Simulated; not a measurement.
# Simulated STM of Pb(100)-(2x1)-Co, hollow site

Wanted: filled- and empty-state images of Pb(100)-(2x1)-Co, hollow site.

Program: an electronic-structure code. Level of theory: plane-wave DFT, PBE-D3(BJ), built-in PAW, in the first sound run; inputs show where later runs differ. Results are calculated unless marked as measured.

Report form: the programs' logs are mostly left out.

## 1. The structure

The cell holds 9 atoms: 8 Pb and 1 Co. Its edges and angles: a = 7.000 Å, b = 3.500 Å, c = 25.677 Å, α = 90.0°, β = 90.0°, γ = 90.0°. Vacuum lies along c.

## 2. Relaxation

The structure is relaxed first, because levels and dipoles at a surface follow the positions of the outer atoms.

File input.yaml:

```yaml
crystal:
  lattice:
    - [7.0003571337, 0.0, 0.0]
    - [0.0, 3.5001785669, 0.0]
    - [0.0, 0.0, 25.677481936]
  atoms:
    - { symbol: Pb, position: [0.25, 0.5, 0.331029344] }
    - { symbol: Pb, position: [0.75, 0.5, 0.331029344] }
    - { symbol: Pb, position: [0.0, 0.0, 0.4274173] }
    - { symbol: Pb, position: [0.5, 0.0, 0.4274173] }
    - { symbol: Pb, position: [0.25, 0.5, 0.523805256] }
    - { symbol: Pb, position: [0.75, 0.5, 0.523805256] }
    - { symbol: Pb, position: [0.0, 0.0, 0.6201932121] }
    - { symbol: Pb, position: [0.5, 0.0, 0.6201932121] }
    - { symbol: Co, position: [0.25, 0.5, 0.668970656], spin: 2.0 }
magnetization:
  spin_polarized: true
kpoints:
  mp_grid: { grid: [4, 8, 1] }
hamiltonian:
  xc: pbe
  dispersion: d3bj
scf:
  occupations: { method: fermi_dirac, width: 0.1 }
  convergence: { dr2_threshold: 1.0e-08 }
efield:
  axis: 3
  dipole_correction: true
  ramp_position: 0.97
  ramp_width: 0.06
relax:
  f_tol: 0.015
  max_steps: 90
  constraints: [{ sites: [0, 1, 2, 3] }]
output:
  write_potential: true
  write_density: true
  volumetric_format: npy
```

Command:

```
$ dft run input.yaml --threads 4 --pin off --max-ram 12288MiB --backend cpu --events-out ev --progress --plain --runs-dir out
```

It took 13 min on 4 threads of Arm Neoverse N1, shared host; peak memory 2.1 GiB; 50 min of CPU time.

Relaxation path:

| step | energy less that of the first step (eV) | largest force component (eV/Å) |
| --- | --- | --- |
| 1 | 0.0000 | 0.8912 |
| 2 | -0.2216 | 0.5918 |
| 3 | -0.3267 | 0.3098 |
| 4 | -0.4550 | 0.5308 |
| 5 | -0.5825 | 0.4319 |
| 6 | -0.6848 | 0.1835 |
| 7 | -0.7113 | 0.0997 |
| 8 | -0.7126 | 0.0114 |

The run keeps the 4 symmetry operations that it works with, so distortions that break them were not tested.

The atoms that moved most (Å):

```
atom      dx     dy      dz  length
 Co9   0.000  0.000  -1.131   1.131
 Pb7  -0.178  0.000   0.389   0.428
 Pb8   0.178  0.000   0.389   0.428
 Pb6   0.000  0.000   0.160   0.160
 Pb5   0.000  0.000   0.032   0.032
```

Numbers from this step:

```yaml
energy_at_zero_smearing: -100377.7565 eV
total_moment: 0.7057 μB
work_function_upper_face: 3.924 eV
work_function_lower_face: 3.796 eV
dipole_along_the_normal: -0.01738 e·Å
step_between_the_vacuum_levels: 0.1284 eV
```

Site moment by atom:

| atom | site moment (μB) |
| --- | --- |
| Pb1 | 0.020 |
| Pb2 | 0.006 |
| Pb3 | 0.001 |
| Pb4 | 0.001 |
| Pb5 | -0.006 |
| Pb6 | 0.022 |
| Pb7 | -0.001 |
| Pb8 | -0.001 |
| Co9 | 0.655 |

The relaxation took 8 steps and lowered the energy by 0.71 eV; the largest force on the free atoms ends at 0.011 eV/Å.

The work function of the upper face is 3.92 eV.

## 3. Band densities for the images

This step: plane-wave DFT, PBE-D3(BJ), built-in PAW; Tersoff-Hamann images.

In the Tersoff-Hamann model the current follows the density of the states between the Fermi level and the bias, at the tip's place. That density is a faint tail, so the mesh is dense, empty bands are added and converged tightly, and narrow windows give the spectrum.

File input.yaml:

```yaml
crystal:
  lattice:
    - [7.0003571337, 0.0, 0.0]
    - [0.0, 3.5001785669, 0.0]
    - [0.0, 0.0, 25.677481936]
  atoms:
    - { symbol: Pb, position: [0.25, 0.5, 0.331029344] }
    - { symbol: Pb, position: [0.75, 0.5, 0.331029344] }
    - { symbol: Pb, position: [0.0, 0.0, 0.4274173] }
    - { symbol: Pb, position: [0.5, 0.0, 0.4274173] }
    - { symbol: Pb, position: [0.25, 0.5, 0.5250396657] }
    - { symbol: Pb, position: [0.75, 0.5, 0.5300487236] }
    - { symbol: Pb, position: [-0.0254938523, 0.0, 0.6353466874] }
    - { symbol: Pb, position: [0.5254938523, 0.0, 0.6353466874] }
    - { symbol: Co, position: [0.25, 0.5, 0.6249228967], spin: 2.0 }
magnetization:
  spin_polarized: true
kpoints:
  mp_grid: { grid: [10, 18, 1] }
hamiltonian:
  xc: pbe
  dispersion: d3bj
scf:
  occupations: { method: fermi_dirac, width: 0.05 }
  convergence: { dr2_threshold: 1.0e-09 }
  n_extra_bands: 20
efield:
  axis: 3
  dipole_correction: true
  ramp_position: 0.97
  ramp_width: 0.06
output:
  band_densities:
    - { e_range: [-0.3, 0] }
    - { e_range: [-1.0, 0] }
    - { e_range: [-2.0, 0] }
    - { e_range: [0, 0.3] }
    - { e_range: [0, 1.0] }
    - { e_range: [0, 2.0] }
    - { e_range: [-2.0, -1.8] }
    - { e_range: [-1.8, -1.6] }
    - { e_range: [-1.6, -1.4] }
    - { e_range: [-1.4, -1.2] }
    - { e_range: [-1.2, -1.0] }
    - { e_range: [-1.0, -0.8] }
    - { e_range: [-0.8, -0.6] }
    - { e_range: [-0.6, -0.4] }
    - { e_range: [-0.4, -0.2] }
    - { e_range: [-0.2, 0.0] }
    - { e_range: [0.0, 0.2] }
    - { e_range: [0.2, 0.4] }
    - { e_range: [0.4, 0.6] }
    - { e_range: [0.6, 0.8] }
    - { e_range: [0.8, 1.0] }
    - { e_range: [1.0, 1.2] }
    - { e_range: [1.2, 1.4] }
    - { e_range: [1.4, 1.6] }
    - { e_range: [1.6, 1.8] }
    - { e_range: [1.8, 2.0] }
  band_residual_tolerance: 0.0001
  dos: { projected: true, e_range: [-5, 4] }
  write_potential: true
  write_density: true
  volumetric_format: npy
```

Wall time 11 min (4 threads); peak memory 6 GiB; 43 min of CPU time.

Numbers from this step:

```
energy at zero smearing        : -100377.8090 eV
total moment                   : 0.5732 μB
work function, upper face      : 3.881 eV
work function, lower face      : 3.754 eV
dipole along the normal        : -0.01707 e·Å
decay constant at -0.3 V       : 1.095 Å⁻¹
decay constant at -1 V         : 1.108 Å⁻¹
decay constant at -2 V         : 1.141 Å⁻¹
decay constant at +0.3 V       : 1.072 Å⁻¹
decay constant at +1 V         : 1.003 Å⁻¹
decay constant at +2 V         : 0.8892 Å⁻¹
step between the vacuum levels : 0.1261 eV
```

Tip height over the top atom over a1 and a2. Constant current at the density 1.949e-05 e/Å^3, sample bias +0.3 V.

Ten even steps from '0' (3.87 Å) to '9' (4.11 Å):
```
556666666665554443334445
556666766665554433333445
556677777665554433333445
556677777665544332223344
556777877765544322222344
556778887765543322122334
566788888766543221112234
567789998776533211111233
467889998876432110001123
467899999876432100000123
467899999876432100000123
467899999876432100000123
467899999876432100000123
467899999876432100000123
467889998876432110001123
567789998776533211111233
566788888766543221112234
556778887765543322122334
556777877765544322222344
556677777665544332223344
556677777665554433333445
556666766665554433333445
556666666665554443334445
556666666665555443334455
```
Columns: a1 from 0 to 0.958; rows upwards: a2 from 0 to 0.958.

Tip height over the top atom over a1 and a2. Constant current at the density 2.905e-04 e/Å^3, sample bias -0.3 V, tip polarisation 0.4 along the up spin.

Ten even steps from '_' (2.22 Å) to '@' (2.69 Å):
```
@@##**==::......::==**##@@@@@@@@%%%%##%%%%@@@@@@
%%##++==::::..::::==++##%%@@@@@@%%######%%@@@@@@
%%##++==--::::::--==++##%%@@@@%%%%##**##%%%%@@@@
%%**++==----------==++**%%%%%%%%##******##%%%%%%
##**++====------====++**##%%%%##****++****##%%%%
****++==============++****####**++++==++++**####
**++++==============++++******++++==--==++++****
++++++++++++++++++++++++++++++==----::----==++++
======++++++++++++++==========--::::..::::--====
======++++******++++========--::::..__..::::--==
--====++++******++++====------::..______..::----
--====++++******++++====----::::..______..::::--
--====++++******++++====------::..______..::----
======++++******++++========--::::..__..::::--==
======++++++++++++++==========--::::..::::--====
++++++++++++++++++++++++++++++==----::----==++++
**++++==============++++******++++==--==++++****
****++==============++****####**++++==++++**####
##**++====------====++**##%%%%##****++****##%%%%
%%**++==----------==++**%%%%%%%%##******##%%%%%%
%%##++==--::::::--==++##%%@@@@%%%%##**##%%%%@@@@
%%##++==::::..::::==++##%%@@@@@@%%######%%@@@@@@
@@##**==::......::==**##@@@@@@@@%%%%##%%%%@@@@@@
@@##**==::......::==**##@@@@@@@@%%%%##%%%%@@@@@@
```
Columns: a1 from 0 to 0.958; rows upwards: a2 from 0 to 0.958.

Tip height over the top atom over a1 and a2. Constant current at the density 3.756e-05 e/Å^3, sample bias -1 V, tip polarisation 0.4 along the up spin.

Ten even steps from '_' (3.93 Å) to '@' (4.07 Å):
```
##**==::..______..::==**##%%@@@@@@@@@@@@@@@@@@%%
##**==--..______..--==**##%%@@@@@@@@@@@@@@@@@@%%
##**==--....__....--==**##%%%%@@%%%%%%%%%%@@%%%%
**++==--::......::--==++**##%%%%%%%%##%%%%%%%%##
**++==--::::..::::--==++**##########**##########
++++==----::::::----==++++**********++**********
++====--------------====++++++++++======++++++++
========----------================------========
============================------::::::------==
--======================------::::::..::::::----
----==================------::::..........::::--
----==================------::::..........::::--
----==================------::::..........::::--
--======================------::::::..::::::----
============================------::::::------==
========----------================------========
++====--------------====++++++++++======++++++++
++++==----::::::----==++++**********++**********
**++==--::::..::::--==++**##########**##########
**++==--::......::--==++**##%%%%%%%%##%%%%%%%%##
##**==--....__....--==**##%%%%@@%%%%%%%%%%@@%%%%
##**==--..______..--==**##%%@@@@@@@@@@@@@@@@@@%%
##**==::..______..::==**##%%@@@@@@@@@@@@@@@@@@%%
##**==::..______..::==**##@@@@@@@@@@@@@@@@@@@@@@
```
Columns: a1 from 0 to 0.958; rows upwards: a2 from 0 to 0.958.

Tip height over the top atom over a1 and a2. Constant current at the density 7.523e-05 e/Å^3, sample bias -2 V.

Ten even steps from '_' (3.86 Å) to '@' (4.05 Å):
```
@@@@@@@@%%%%%%%%%%@@@@@@@@@@@@%%##******##%%@@@@
@@@@@@@@%%%%%%%%%%@@@@@@@@@@%%%%##******##%%%%@@
@@@@@@@@%%%%%%%%%%@@@@@@@@@@%%##****++****##%%@@
@@@@@@@@%%%%%%%%%%@@@@@@@@%%%%##**++++++**##%%%%
%%@@@@@@%%%%%%%%%%@@@@@@%%%%##**++======++**##%%
%%%%@@%%%%%%%%%%%%%%@@%%%%##**++==------==++**##
%%%%%%%%%%%%%%%%%%%%%%%%%%##**++----::----++**##
##%%%%%%%%%%%%%%%%%%%%%%##**++==--::..::--==++**
##%%%%%%%%%%%%%%%%%%%%%%##**++--::......::--++**
####%%%%%%%%%%%%%%%%%%####**==--..______..--==**
**##%%%%%%%%%%%%%%%%%%##**++==--..______..--==++
**##%%%%%%%%%%%%%%%%%%##**++==::..______..::==++
**##%%%%%%%%%%%%%%%%%%##**++==--..______..--==++
####%%%%%%%%%%%%%%%%%%####**==--..______..--==**
##%%%%%%%%%%%%%%%%%%%%%%##**++--::......::--++**
##%%%%%%%%%%%%%%%%%%%%%%##**++==--::..::--==++**
%%%%%%%%%%%%%%%%%%%%%%%%%%##**++----::----++**##
%%%%@@%%%%%%%%%%%%%%@@%%%%##**++==------==++**##
%%@@@@@@%%%%%%%%%%@@@@@@%%%%##**++======++**##%%
@@@@@@@@%%%%%%%%%%@@@@@@@@%%%%##**++++++**##%%%%
@@@@@@@@%%%%%%%%%%@@@@@@@@@@%%##****++****##%%@@
@@@@@@@@%%%%%%%%%%@@@@@@@@@@%%%%##******##%%%%@@
@@@@@@@@%%%%%%%%%%@@@@@@@@@@@@%%##******##%%@@@@
@@@@@@@@%%%%%%%%%%@@@@@@@@@@@@%%##******##%%@@@@
```
Columns: a1 from 0 to 0.958; rows upwards: a2 from 0 to 0.958.

Density over a1 and a2. Constant height 4 Å over the top atom, sample bias -0.3 V.

Values in units of 1e-5 e/Å³, 12 rows by 16 columns, each cell a mean:
```
1.3 1.2 1.2 1.1 1.1 1.1 1.2 1.3 1.4 1.4 1.4 1.4 1.3 1.4 1.4 1.4
1.3 1.2 1.2 1.1 1.1 1.1 1.2 1.3 1.3 1.3 1.3 1.3 1.3 1.3 1.3 1.3
1.3 1.2 1.2 1.2 1.2 1.2 1.2 1.2 1.3 1.3 1.3 1.2 1.2 1.2 1.3 1.3
1.2 1.2 1.2 1.2 1.2 1.2 1.2 1.2 1.2 1.2 1.2 1.1 1.1 1.1 1.2 1.2
1.2 1.2 1.2 1.3 1.3 1.3 1.2 1.2 1.2 1.1 1.1 1.1 1.1 1.1 1.1 1.2
1.2 1.2 1.2 1.3 1.3 1.3 1.2 1.2 1.2 1.1 1.1 1.0 1.0 1.1 1.1 1.1
1.2 1.2 1.2 1.3 1.3 1.3 1.2 1.2 1.2 1.1 1.1 1.1 1.0 1.1 1.1 1.1
1.2 1.2 1.2 1.2 1.2 1.2 1.2 1.2 1.2 1.2 1.1 1.1 1.1 1.1 1.2 1.2
1.2 1.2 1.2 1.2 1.2 1.2 1.2 1.2 1.2 1.2 1.2 1.2 1.2 1.2 1.2 1.2
1.3 1.2 1.2 1.2 1.2 1.2 1.2 1.2 1.3 1.3 1.3 1.3 1.3 1.3 1.3 1.3
1.3 1.2 1.2 1.1 1.1 1.1 1.2 1.3 1.3 1.4 1.4 1.3 1.3 1.3 1.4 1.4
1.3 1.2 1.2 1.1 1.1 1.1 1.2 1.3 1.4 1.4 1.4 1.4 1.4 1.4 1.4 1.4
```
Columns: a1 from 0 to 0.958; rows upwards: a2 from 0 to 0.958.

Local density of states 4 A over the top atom against energy, zero at the Fermi level; values in e/(Å³ eV):

```
energy (eV)  mean over the cell  over Co (atom 9)  over Pb (atom 7)
      -1.90              8.8e-6            5.1e-6            1.1e-5
      -1.70              1.7e-5            1.3e-5            2.2e-5
      -1.50              5.2e-5            4.8e-5            6.0e-5
      -1.30              7.1e-5            8.0e-5            8.1e-5
      -1.10              4.7e-5            6.4e-5            5.1e-5
      -0.90              2.3e-5            3.0e-5            2.4e-5
      -0.70              3.8e-5            3.8e-5            4.1e-5
      -0.50              3.6e-5            3.6e-5            4.0e-5
      -0.30              3.7e-5            4.0e-5            4.1e-5
      -0.10              4.6e-5            4.5e-5            5.1e-5
       0.10              6.9e-5            9.4e-5            6.9e-5
       0.30              6.6e-5            7.0e-5            6.9e-5
       0.50              8.5e-5            1.1e-4            8.6e-5
       0.70              1.2e-4            9.1e-5            1.3e-4
       0.90              1.2e-4            1.6e-4            1.2e-4
       1.10              2.1e-4            1.0e-4            2.2e-4
       1.30              2.5e-4            1.7e-4            3.1e-4
       1.50              1.8e-4            8.6e-5            2.6e-4
       1.70              4.3e-4            2.9e-4            5.1e-4
       1.90              2.7e-4            1.7e-4            3.2e-4
```

Spin polarisation of the vacuum states at 4 A against energy, zero at the Fermi level:

```csv
energy (eV),mean over the cell,over Co (atom 9),over Pb (atom 7)
-1.90,0.0637,0.334,0.0179
-1.70,0.471,0.456,0.456
-1.50,0.368,0.606,0.334
-1.30,-0.293,-0.0710,-0.308
-1.10,-0.733,-0.627,-0.786
-0.90,-0.0162,0.0385,-0.0520
-0.70,0.530,0.324,0.560
-0.50,0.0572,-0.0479,0.0704
-0.30,-0.118,-0.346,-0.101
-0.10,0.0397,-0.133,0.0232
0.10,0.153,0.187,0.171
0.30,-0.0556,-0.184,-0.0271
0.50,-0.109,-0.0781,-0.122
0.70,-0.0902,-0.0952,-0.0881
0.90,0.0438,0.0190,0.0706
1.10,0.0708,-0.0374,0.0804
1.30,-0.0115,0.0223,0.0224
1.50,0.0804,0.00224,0.0861
1.70,-0.0140,0.0517,-0.0362
1.90,-0.00716,0.0942,-0.0223
```

States from 0 to 0.3 eV. Planar mean of the window's density against height over the top atom:

| height over the top atom (Å) | planar mean of the window's density (e/Å³) |
| --- | --- |
| 1.50 | 0.00277 |
| 1.75 | 0.00182 |
| 2.00 | 0.00115 |
| 2.25 | 7.2e-4 |
| 2.50 | 4.4e-4 |
| 2.75 | 2.7e-4 |
| 3.00 | 1.6e-4 |
| 3.25 | 9.5e-5 |
| 3.50 | 5.6e-5 |
| 3.75 | 3.3e-5 |
| 4.00 | 1.9e-5 |
| 4.25 | 1.1e-5 |
| 4.50 | 6.6e-6 |
| 4.75 | 3.8e-6 |
| 5.00 | 2.2e-6 |
| 5.25 | 1.3e-6 |
| 5.50 | 7.2e-7 |
| 5.75 | 4.1e-7 |
| 6.00 | 2.4e-7 |
| 6.25 | 1.4e-7 |
| 6.50 | 7.8e-8 |
| 6.75 | 4.5e-8 |
| 7.00 | 2.6e-8 |
| 7.25 | 1.5e-8 |

Projected DOS per atom over height of the atomic layer and energy from the Fermi level. Layers: Pb2 Pb2 Pb2 CoPb2 from below.

Values in states/eV, 22 rows by 4 columns, each cell a mean:
```
0.58 0.70 0.63 0.37
0.67 0.88 0.76 0.45
0.65 0.95 0.80 0.44
0.81 0.90 0.82 0.62
0.73 0.77 0.70 0.70
0.73 0.61 0.64 0.61
0.89 0.66 0.66 0.75
0.80 0.49 0.62 0.55
0.83 0.46 0.65 0.71
0.70 0.36 0.55 0.95
0.61 0.33 0.49 1.27
0.71 0.47 0.52 1.77
0.67 0.55 0.39 1.83
0.69 0.62 0.44 1.87
0.73 0.66 0.54 0.93
0.55 0.93 1.03 1.07
0.46 0.72 0.73 0.64
0.15 0.25 0.38 0.32
0.09 0.13 0.19 0.25
0.02 0.05 0.06 0.14
0.00 0.00 0.00 0.00
0.00 0.00 0.00 0.00
```
Columns: height of the atomic layer (Å) from 8.5 to 16.2; rows upwards: energy from the Fermi level (eV) from -4.97 to 3.92.

Site moment by atom:

```
atom  site moment (μB)
 Pb1             0.004
 Pb2             0.000
 Pb3            -0.004
 Pb4            -0.004
 Pb5            -0.008
 Pb6             0.009
 Pb7            -0.004
 Pb8            -0.004
 Co9             0.632
```

Spin density in the ca plane at fractional y = 0.500, with atoms of Pb and Co within 0.2 Å of it.

Ten even steps from '0' (0.0 e/Å³) to '9' (1.2 e/Å³), each cell a mean:
```
00000000000000000000000000000000000000000000
00000000000000000000000000000000000000000000
00000000000000000000000000000000000000000000
00000000000000000000000000000000000000000000
00000000000000000000000000000000000000000000
00000000000000000000000000000000000000000000
00000000000000000000000000000000000000000000
00000000000000000000000000000000000000000000
00000000000000000000000000000000000000000000
00000000000000000000000000000000000000000000
00000000000000000000000000000000000000000000
00000000000000000000000000000000000000000000
00000000000000000000000002200000000000000000
00000000000000000000000019810000000000000000
00000000000000000000000019810000000000000000
00000000000000000000000002200000000000000000
00000000000000000000000000000000000000000000
00000000000000000000000000000000000000000000
00000000000000000000000000000000000000000000
```
Columns run along c (16.0 Å, from fractional 0.27 to 0.89 of the cell), rows up along a (7.0 Å). Atoms in or near the plane, at fractional coordinates: Pb at (0.33, 0.25), Pb at (0.33, 0.75), Pb at (0.53, 0.25), Pb at (0.53, 0.75), Co at (0.62, 0.25).

(Continued in part 2 of 3.)

[Logs are printed without paths, hosts, clocks, repeated set-up lines and the standing remarks that a program may print on its own settings, such as how far it seeks lower states.]

[Hosts, paths, dates, database ids (printed as entryN), source tags and the programs' standing remarks are cut or masked in the printed files.]
